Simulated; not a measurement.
**Bi2Se3 quintuple layer bilayer (AB) in a perpendicular field**

Aim: how the Bi2Se3 quintuple layer bilayer (AB) screens a field along its normal, and what the field does to its bands. A positive field points along +c.

Program: an electronic-structure code. Level of theory: plane-wave DFT, PBEsol-D3(BJ), built-in PAW. Results are calculated unless marked as measured.

Most raw output is cut from this account.

## Step 1: The starting structure

The cell holds 10 atoms: 6 Se and 4 Bi. Cell: a = 4.190 Å, b = 4.190 Å, c = 66.000 Å, α = 90.0°, β = 90.0°, γ = 120.0°. Regions: layer 1: Bi2Se3 quintuple layer, 5 atoms (3 Se and 2 Bi); layer 2: Bi2Se3 quintuple layer, 5 atoms (3 Se and 2 Bi). Vacuum lies along c.

Structure file:

```cif
data_structure
_symmetry_space_group_name_H-M 'P 1'
_symmetry_Int_Tables_number 1
_cell_length_a 4.1900
_cell_length_b 4.1900
_cell_length_c 66.0000
_cell_angle_alpha 90.000
_cell_angle_beta 90.000
_cell_angle_gamma 120.000
_cell_volume 1003.47
loop_
_atom_site_label
_atom_site_type_symbol
_atom_site_fract_x
_atom_site_fract_y
_atom_site_fract_z
_atom_site_occupancy
Se1 Se 0.33333 0.66667 0.36742 1
Bi2 Bi 0.66667 0.33333 0.39242 1
Se3 Se 0.00000 0.00000 0.42197 1
Bi4 Bi 0.33333 0.66667 0.45152 1
Se5 Se 0.66667 0.33333 0.47652 1
Se6 Se 0.00000 0.00000 0.52348 1
Bi7 Bi 0.33333 0.66667 0.54848 1
Se8 Se 0.66667 0.33333 0.57803 1
Bi9 Bi 0.00000 0.00000 0.60758 1
Se10 Se 0.33333 0.66667 0.63258 1
```

## Step 2: Relaxation

The starting cell is a guess, so the in-plane lattice and the atoms are relaxed first, with the slab cut off from its images along the normal.

input.yaml

```yaml
crystal:
  lattice:
    - [4.19, 0.0, 0.0]
    - [-2.095, 3.6286464419, 0.0]
    - [0.0, 0.0, 65.9999999972]
  atoms:
    - { symbol: Se, position: [0.3333333333, 0.6666666667, 0.3674242424] }
    - { symbol: Bi, position: [0.6666666667, 0.3333333333, 0.3924242424] }
    - { symbol: Se, position: [0.0, 0.0, 0.421969697] }
    - { symbol: Bi, position: [0.3333333333, 0.6666666667, 0.4515151515] }
    - { symbol: Se, position: [0.6666666667, 0.3333333333, 0.4765151515] }
    - { symbol: Se, position: [0.0, 0.0, 0.5234848485] }
    - { symbol: Bi, position: [0.3333333333, 0.6666666667, 0.5484848485] }
    - { symbol: Se, position: [0.6666666667, 0.3333333333, 0.578030303] }
    - { symbol: Bi, position: [0.0, 0.0, 0.6075757576] }
    - { symbol: Se, position: [0.3333333333, 0.6666666667, 0.6325757576] }
  periodic: [true, true, false]
kpoints:
  mp_grid: { grid: [12, 12, 1] }
hamiltonian:
  xc: pbesol
  dispersion: d3bj
scf:
  occupations: { method: fermi_dirac, width: 0.05 }
  convergence: { dr2_threshold: 1.0e-09 }
relax:
  f_tol: 0.004
  max_steps: 90
  cell: {}
output:
  write_potential: true
  write_density: true
  volumetric_format: npy
```

Run with:

```console
$ dft run input.yaml --threads 4 --pin off --max-ram 12288MiB --backend cpu --events-out ev --progress --plain --runs-dir out
```

Run time: 4.8 min. Hardware: 4 threads of Intel Xeon Platinum 8375C at 2.90GHz (Ice Lake), shared host; peak memory 3 GiB.

The steps of the relaxation:

```
step  energy less that of the first step (eV)  largest force component (eV/Å)  volume (Å³)
   1                                   0.0000                          0.8855      1003.47
   2                                  -0.4032                          0.5975       955.89
   3                                  -0.5463                          0.0717       935.52
   4                                  -0.6166                          0.0857       928.91
   5                                  -0.6514                          0.0645       938.67
   6                                  -0.6541                          0.0240       947.78
   7                                  -0.6547                          0.0017       946.22
  8*                                  -0.6523                          0.0018       946.22
```

Relaxation steps marked * repeat the geometry before them on a plane-wave basis chosen anew for their cell, so energy and pressure can jump there.

Forces are held to the 12 operations that the run works with; a distortion that breaks them can't arise in this run.

```
cell as run  before  after  change
      a (Å)   4.190  4.069  -2.9 %
      b (Å)   4.190  4.069  -2.9 %
```

The atoms that moved most (Å, along periodic axes as changes of fractional coordinates times the final cell, across vacuum about the mean position):

```
atom     dx     dy      dz  length
Se10  0.000  0.000  -0.627   0.627
 Se1  0.000  0.000   0.627   0.627
 Bi9  0.000  0.000  -0.551   0.551
 Bi2  0.000  0.000   0.551   0.551
 Se3  0.000  0.000   0.513   0.513
 Se8  0.000  0.000  -0.513   0.513
 Bi7  0.000  0.000  -0.467   0.467
 Bi4  0.000  0.000   0.467   0.467
```

The relaxed structure:

```cif
data_structure
_symmetry_space_group_name_H-M 'P 1'
_symmetry_Int_Tables_number 1
_cell_length_a 4.0687
_cell_length_b 4.0687
_cell_length_c 66.0000
_cell_angle_alpha 90.000
_cell_angle_beta 90.000
_cell_angle_gamma 120.000
_cell_volume 946.22
loop_
_atom_site_label
_atom_site_type_symbol
_atom_site_fract_x
_atom_site_fract_y
_atom_site_fract_z
_atom_site_occupancy
Se1 Se 0.33333 0.66667 0.37693 1
Bi2 Bi 0.66667 0.33333 0.40078 1
Se3 Se 0.00000 0.00000 0.42974 1
Bi4 Bi 0.33333 0.66667 0.45859 1
Se5 Se 0.66667 0.33333 0.48259 1
Se6 Se 0.00000 0.00000 0.51741 1
Bi7 Bi 0.33333 0.66667 0.54141 1
Se8 Se 0.66667 0.33333 0.57026 1
Bi9 Bi 0.00000 0.00000 0.59922 1
Se10 Se 0.33333 0.66667 0.62307 1
```

Numbers from this step:

* energy at zero smearing: -81520.3247 eV

The lattice constant a goes from 4.190 to 4.069 Å.

## Step 3: Atoms held, field 0, start network

A sawtooth potential applies the field, turning back in the middle of the vacuum. With the dipole correction the typed value is the field outside the slab. The induced dipole is small, so the SCF threshold is tight.

The cell differs from the one that the last finished run ended in (c 66.000 → 34.245 Å).

input.yaml

```yaml
crystal:
  lattice:
    - [4.0687344094, 0.0, 0.0]
    - [-2.0343672047, 3.5236273598, 0.0]
    - [0.0, 0.0, 34.2450707417]
  atoms:
    - { symbol: Se, position: [0.3333333333, 0.6666666667, 0.2628115465] }
    - { symbol: Bi, position: [0.6666666667, 0.3333333333, 0.3087737019] }
    - { symbol: Se, position: [0.0, 0.0, 0.3645917047] }
    - { symbol: Bi, position: [0.3333333333, 0.6666666667, 0.4201892392] }
    - { symbol: Se, position: [0.6666666667, 0.3333333333, 0.4664389151] }
    - { symbol: Se, position: [0.0, 0.0, 0.5335610849] }
    - { symbol: Bi, position: [0.3333333333, 0.6666666667, 0.5798107608] }
    - { symbol: Se, position: [0.6666666667, 0.3333333333, 0.6354082953] }
    - { symbol: Bi, position: [0.0, 0.0, 0.6912262981] }
    - { symbol: Se, position: [0.3333333333, 0.6666666667, 0.7371884535] }
kpoints:
  mp_grid: { grid: [12, 12, 1] }
  band_path:
    path: [[0, 0, 0], [0.5, 0, 0], [0.33333333, 0.33333333, 0], [0, 0, 0]]
    npoints: 16
hamiltonian:
  xc: pbesol
  dispersion: d3bj
scf:
  occupations: { method: fermi_dirac, width: 0.05 }
  convergence: { dr2_threshold: 1.0e-10 }
efield:
  axis: 3
  dipole_correction: true
  ramp_position: 0.97
  ramp_width: 0.06
  amplitude: 0
output:
  dos: { projected: true, e_range: [-6, 5] }
  bader: true
  write_potential: true
  write_density: true
  volumetric_format: npy
  elf: true
```

Wall time 71 s (4 threads); peak memory 2.4 GiB; 4.6 min of CPU time.

This step gave:

```yaml
energy_at_zero_smearing: -81520.3278 eV
dipole_along_the_normal: 3.50e-6 e·Å
gap_along_the_path: 0.4298 eV
smallest_direct_gap_along_the_path: 0.4776 eV
ionisation_energy_upper_face: 5.510 eV
electron_affinity_upper_face: 5.080 eV
gap_the_smaller_of_path_and_mesh: 0.4298 eV
```

Running mean over a fixed 2.7 Å (it still follows the layers) of the planar mean; the ramp of the sawtooth is left out. The electron's electrostatic potential energy less the Fermi level by z:

```
z (Å)  electron's electrostatic potential energy less the Fermi level (eV)
    4                                                                 5.29
    5                                                                 5.29
    6                                                                 5.26
    7                                                                 4.62
    8                                                                 2.08
    9                                                                -2.19
   10                                                                -6.57
   11                                                                -6.31
   12                                                                -3.61
   13                                                                -3.77
   14                                                                -6.35
   15                                                                -6.59
   16                                                                -2.32
   17                                                               -0.307
   18                                                                -1.29
   19                                                                -6.15
   20                                                                -6.50
   21                                                                -4.80
   22                                                                -2.68
   23                                                                -6.04
   24                                                                -6.61
   25                                                                -3.75
   26                                                                 1.28
   27                                                                 4.10
   28                                                                 5.22
   29                                                                 5.29
   30                                                                 5.29
```

The density of states has structure finer than the step of the table below, so its rows give means over 0.2 eV, whole bins alone (the curve runs from -6 to 2.19 eV). Peaks (eV: height): -1.70: 14.9, -1.53: 17.5, -1.34: 14.2, -0.73: 15.1, -0.68: 14.5, 1.88: 16.7, 2.02: 13.5.

Table of density of states by energy, zero at the Fermi level of the run, which the smearing sets inside the gap; means over each step:

```
energy (eV)  density of states (states/eV a cell)
       -5.8                                 0.777
       -5.6                                  1.85
       -5.4                                  3.76
       -5.2                                  3.98
       -5.0                                  2.47
       -4.8                                  3.07
       -4.6                                  4.31
       -4.4                                  6.75
       -4.2                                  7.43
       -4.0                                  6.84
       -3.8                                  7.60
       -3.6                                  9.63
       -3.4                                  7.82
       -3.2                                  8.43
       -3.0                                  9.13
       -2.8                                  7.84
       -2.6                                  8.50
       -2.4                                  6.75
       -2.2                                  8.88
       -2.0                                  6.50
       -1.8                                  7.46
       -1.6                                  9.55
       -1.4                                  9.05
       -1.2                                  7.24
       -1.0                                  7.51
       -0.8                                  9.16
       -0.6                                  5.79
       -0.4                                  1.52
       -0.2                                0.0513
        0.0                                     0
        0.2                               0.00910
        0.4                                0.0842
        0.6                                 0.190
        0.8                                 0.707
        1.0                                  2.69
        1.2                                  4.37
        1.4                                  8.14
        1.6                                  5.62
        1.8                                  8.18
        2.0                                  9.15
```

Projected DOS per atom over height of the atomic layer and energy from the Fermi level. Layers: Se Bi Se Bi Se Se Bi Se Bi Se from below.

Ten even steps from '_' (0.00 states/eV) to '@' (1.50 states/eV), each cell a mean:
```
==%%__##====##__%%==
--**__##----##__**--
--++..**----**..++--
__..__..____..__..__
____________________
____________________
____________________
++..++..****..++..++
##..##..****..##..##
%%..@@..####..@@..%%
%%..@@..****..@@..%%
%%::**::****::**::%%
##------++++------##
##======****======##
**==++--****--++==**
**++**++####++**++**
--==++--++++--++==--
--==++--++++--++==--
..::--::::::::--::..
..::--::....::--::..
__..::::::::::::..__
____________________
```
Columns: height of the atomic layer (Å) from 9 to 25.2 (not evenly spaced); rows upwards: energy from the Fermi level (eV) from -5.96 to 2.14.

The electronic bands at the labelled points (eV, zero at the Fermi level of the run, which the smearing sets inside the gap):

```
  point  band 75  band 76  band 77  band 78  band 79  band 80  band 81  band 82
      Γ    -1.28    -1.23    -1.12    -0.27     0.21     0.66     1.39     1.39
halfway    -1.32    -1.24    -0.89    -0.41     0.91     1.39     1.90     2.02
      M    -1.70    -1.38    -1.30    -0.84     0.89     1.27     1.90     1.90
halfway    -1.49    -1.23    -1.05    -0.70     1.34     1.61     1.99     2.16
      K    -1.49    -1.04    -1.04    -0.76     1.57     1.57     2.24     2.58
halfway    -1.13    -0.93    -0.74    -0.73     1.41     1.61     1.77     1.85
      Γ    -1.28    -1.23    -1.12    -0.27     0.21     0.66     1.39     1.39
```

Valence density in the ca plane at fractional y = 0.667, with atoms of Se and Bi within 0.2 Å of it. It is the smooth field of the valence electrons, not physical close to the nuclei.

Values in e/Å³, 6 rows by 16 columns, each cell a mean:
```
 0  0  0  0  0  0  0  0  0  0  0  0  0  0  0  0
 0  0  0  0  0  0  0  0  0  0  0  0  0  0  0  0
 0  0  0  0  0  0  0  1  0  0  0  0  1  1  0  0
 0  0  0  0  0  0  1 15  1  0  0  0  5  3  0  0
 0  0  0  0  0  0  1  8  1  0  0  0  4  2  0  0
 0  0  0  0  0  0  0  0  0  0  0  0  0  0  0  0
```
Columns run along c (16.0 Å, from fractional 0.05 to 0.52 of the cell), rows up along a (4.1 Å). Atoms in or near the plane, at fractional coordinates: Se at (0.26, 0.33), Bi at (0.42, 0.33).

Electrostatic potential energy in the ca plane at fractional y = 0.667, with atoms of Se and Bi within 0.2 Å of it. With pseudopotentials it is smooth inside the atoms' cores, unlike the true potential.

Ten even steps from '0' (-37 eV) to '9' (8 eV), each cell a mean:
```
99999999999999999999998877888889999999889999
99999999999999999999998777888889999999888999
99999999999999999999998877888889999999889999
99999999999999999999888888899999988888999999
99999999999999999986668889999999864357899999
99999999999999999864546899999998620015899999
99999999999999999846764799999998400002789999
99999999999999999846764799999998400002789999
99999999999999999854545899999998610004899999
99999999999999999986568899999999863357899999
99999999999999999999888888899999887788999999
```
Columns run along c (16.0 Å, from fractional 0.05 to 0.52 of the cell; values clipped at the 3rd and 97th percentile), rows up along a (4.1 Å). Atoms in or near the plane, at fractional coordinates: Se at (0.26, 0.33), Bi at (0.42, 0.33).

ELF in the ca plane at fractional y = 0.667, with atoms of Se and Bi within 0.2 Å of it. It is the smooth field of the valence electrons, not physical close to the nuclei.

Values, 6 rows by 16 columns, each cell a mean:
```
0.00 0.00 0.00 0.00 0.00 0.01 0.09 0.19 0.28 0.31 0.57 0.54 0.14 0.41 0.62 0.22
0.00 0.00 0.00 0.00 0.00 0.04 0.21 0.32 0.29 0.28 0.53 0.48 0.18 0.39 0.58 0.20
0.00 0.00 0.00 0.00 0.02 0.27 0.72 0.75 0.48 0.14 0.22 0.26 0.40 0.35 0.26 0.08
0.00 0.00 0.00 0.00 0.04 0.44 0.82 0.44 0.62 0.11 0.05 0.30 0.26 0.32 0.12 0.02
0.00 0.00 0.00 0.00 0.04 0.41 0.81 0.58 0.60 0.11 0.07 0.28 0.30 0.34 0.13 0.03
0.00 0.00 0.00 0.00 0.01 0.19 0.62 0.70 0.41 0.18 0.32 0.30 0.35 0.34 0.36 0.11
```
Columns run along c (16.0 Å, from fractional 0.05 to 0.52 of the cell), rows up along a (4.1 Å). Atoms in or near the plane, at fractional coordinates: Se at (0.26, 0.33), Bi at (0.42, 0.33).

The gap is 0.43 eV, with the valence edge 5.51 eV and the conduction edge 5.08 eV under the upper vacuum level. Spin-orbit coupling, left out in this run, matters for the bands of elements this heavy.

## Step 4: Single point, field 0.1 V/Å

input.yaml: that of step 3 with these lines changed.

```diff
@@ -30,8 +30,6 @@
   dipole_correction: true
-  ramp_position: 0.97
-  ramp_width: 0.06
-  amplitude: 0
+  ramp_position: 0.9679
+  ramp_width: 0.0642
+  amplitude: 0.1
 output:
-  dos: { projected: true, e_range: [-6, 5] }
-  bader: true
   write_potential: true
@@ -39,2 +37 @@
   volumetric_format: npy
-  elf: true
```

It took 53 s on 4 threads; peak memory 2.1 GiB; 3.5 min of CPU time.

The dipole is 0.141 e·Å, and the gap 0.430 eV.

## Step 5: Atoms held, field -0.1 V/Å

input.yaml: that of step 4 with these lines changed.

```diff
@@ -32,3 +32,3 @@
   ramp_width: 0.0642
-  amplitude: 0.1
+  amplitude: -0.1
 output:
```

The job ended after 47 s (4 threads; peak memory 2.1 GiB; 3.1 min of CPU time).

The dipole is -0.141 e·Å, and the gap 0.430 eV.

## Step 6: Atoms held, field 0.5 V/Å

input.yaml: that of step 5 with these lines changed.

```diff
@@ -30,5 +30,5 @@
   dipole_correction: true
-  ramp_position: 0.9679
-  ramp_width: 0.0642
-  amplitude: -0.1
+  ramp_position: 0.9202
+  ramp_width: 0.1596
+  amplitude: 0.5
 output:
```

It took 48 s on 4 threads; peak memory 2.1 GiB.

The dipole is 0.705 e·Å, and the gap 0.431 eV.

## Step 7: Atoms held, field -0.3 V/Å

input.yaml: that of step 6 with these lines changed.

```diff
@@ -30,6 +30,8 @@
   dipole_correction: true
-  ramp_position: 0.9202
-  ramp_width: 0.1596
-  amplitude: 0.5
+  ramp_position: 0.9658
+  ramp_width: 0.0684
+  amplitude: -0.3
 output:
+  dos: { projected: true, e_range: [-6, 5] }
+  bader: true
   write_potential: true
@@ -37 +39,2 @@
   volumetric_format: npy
+  elf: true
```

It took 71 s on 4 threads; peak memory 2.4 GiB; 4.7 min of CPU time.

The dipole is -0.423 e·Å, and the gap 0.430 eV.

(Part 1 of 2 ends here.)

[Logs are printed without paths, hosts, clocks, repeated set-up lines and the standing remarks that a program may print on its own settings, such as how far it seeks lower states.]

[Hosts, paths, dates, database ids (printed as entryN), source tags and the programs' standing remarks are cut or masked in the printed files.]

[Maps of the electrostatic potential energy from the program leave out the sawtooth potential of an applied field or a dipole correction, so their vacuum need not be flat; planar profiles and work functions include it.]

[The density of states shown here was stored with 400 of the rows of the run's finer table, so its peaks can read low, often by over a quarter, or be missed, and its means over a window can be off by a tenth or more.]
